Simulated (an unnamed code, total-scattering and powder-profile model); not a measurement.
# Reading a pair distribution function

The sample is crystalline AlSn3B4. Simulated PDF in the usual small-box form: Gaussian pair peaks weighted by bi bj/⟨b⟩² (atomic numbers for X-rays), the baseline −4πρ₀r, resolution damping and a Fourier cut at Qmax. Settings: X-ray weights (bi = Z), Uiso Sn 0.0083, Al 0.0116, B 0.0158 Å², Qmax 25 Å⁻¹, Qdamp 0.06 Å⁻¹, Qbroad 0.01 Å⁻¹, δ₂ 2 Å², r up to 8.0 Å.

r in Å, G in Å⁻²: 1.00 -0.7, 1.20 -0.9, 1.40 -1.0, 1.60 -1.2, 1.80 -1.3, 2.00 -1.3, 2.20 -0.1, 2.40 -0.2, 2.60 -1.7, 2.80 -2.0, 3.00 -2.0, 3.20 0.1, 3.40 2.9, 3.60 1.0, 3.80 7.2, 4.00 2.8, 4.20 -1.7, 4.40 -1.9, 4.60 -2.4, 4.80 -1.5, 5.00 -2.4, 5.20 -1.8, 5.40 1.2, 5.60 0.3, 5.80 -1.8, 6.00 0.7, 6.20 3.0, 6.40 0.4, 6.60 2.5, 6.80 0.1, 7.00 -3.1, 7.20 -1.6, 7.40 4.6, 7.60 2.3, 7.80 -2.6, 8.00 -2.3

Q: Which pairs make the first peaks, at what distances and how many?

| maximum (Å) | G (Å⁻²) | heaviest pairs near it |
| --- | --- | --- |
| 2.29 | 0.4 | Sn–B 2.243 to 2.399 Å, 4 per Sn on average |
| 3.37 | 3.1 | Sn–Sn 3.316 to 3.423 Å, 2.7 per Sn on average; Sn–Al 3.329 to 3.411 Å, 1.3 per Sn on average |
| 3.84 | 7.6 | Sn–Sn 3.755 to 3.899 Å, 6 per Sn on average; Sn–Al 3.846 to 3.850 Å, 1.7 per Sn on average |

Weights bi bj/⟨b⟩² an atom pair: Sn–Sn 4.78, Sn–Al 1.24, Sn–B 0.48, Al–Al 0.32, Al–B 0.12, B–B 0.05.

Further pairs under 3.3 Å, not among the heaviest above: Al–B 2.114 Å, 1 per Al; Al–B 2.223 Å, 2 per Al; Al–B 2.235 Å, 1 per Al; B–B 3.149 Å, 1 per B.

Below the shortest distance G follows −4πρ₀r with ρ₀ = 0.0579 Å⁻³, a slope of -0.727 Å⁻³. The cut at Qmax adds ripples of period 2π/Qmax = 0.25 Å.

The structure:

Space group Pm (no. 6), a = 5.5954 Å, b = 3.7552 Å, c = 6.5770 Å, β = 90.27°.

| site | atom | x | y | z |
| --- | --- | --- | --- | --- |
| 1a | Sn | 0.1792 | 0 | 0.9814 |
| 1a | Sn | 0.8123 | 0 | 0.4759 |
| 1b | Sn | 0.3238 | 1/2 | 0.4795 |
| 1b | Al | 0.6879 | 1/2 | 0.9755 |
| 1b | B | 0.6927 | 1/2 | 0.6541 |
| 1a | B | 0.1829 | 0 | 0.6399 |
| 1a | B | 0.7906 | 0 | 0.1342 |
| 1b | B | 0.3389 | 1/2 | 0.1392 |

A made-up structure: cell and coordinates come from a r2SCAN relaxation of a made-up starting structure.

Run time: 3.9 min on 4 threads of Arm Neoverse V2, shared host (unnamed code, cell relaxation, r2SCAN, AlSn3B4, 8 atoms, k-mesh 5×8×5, cutoff 500 eV).

[A formula made up here can match a known compound.]
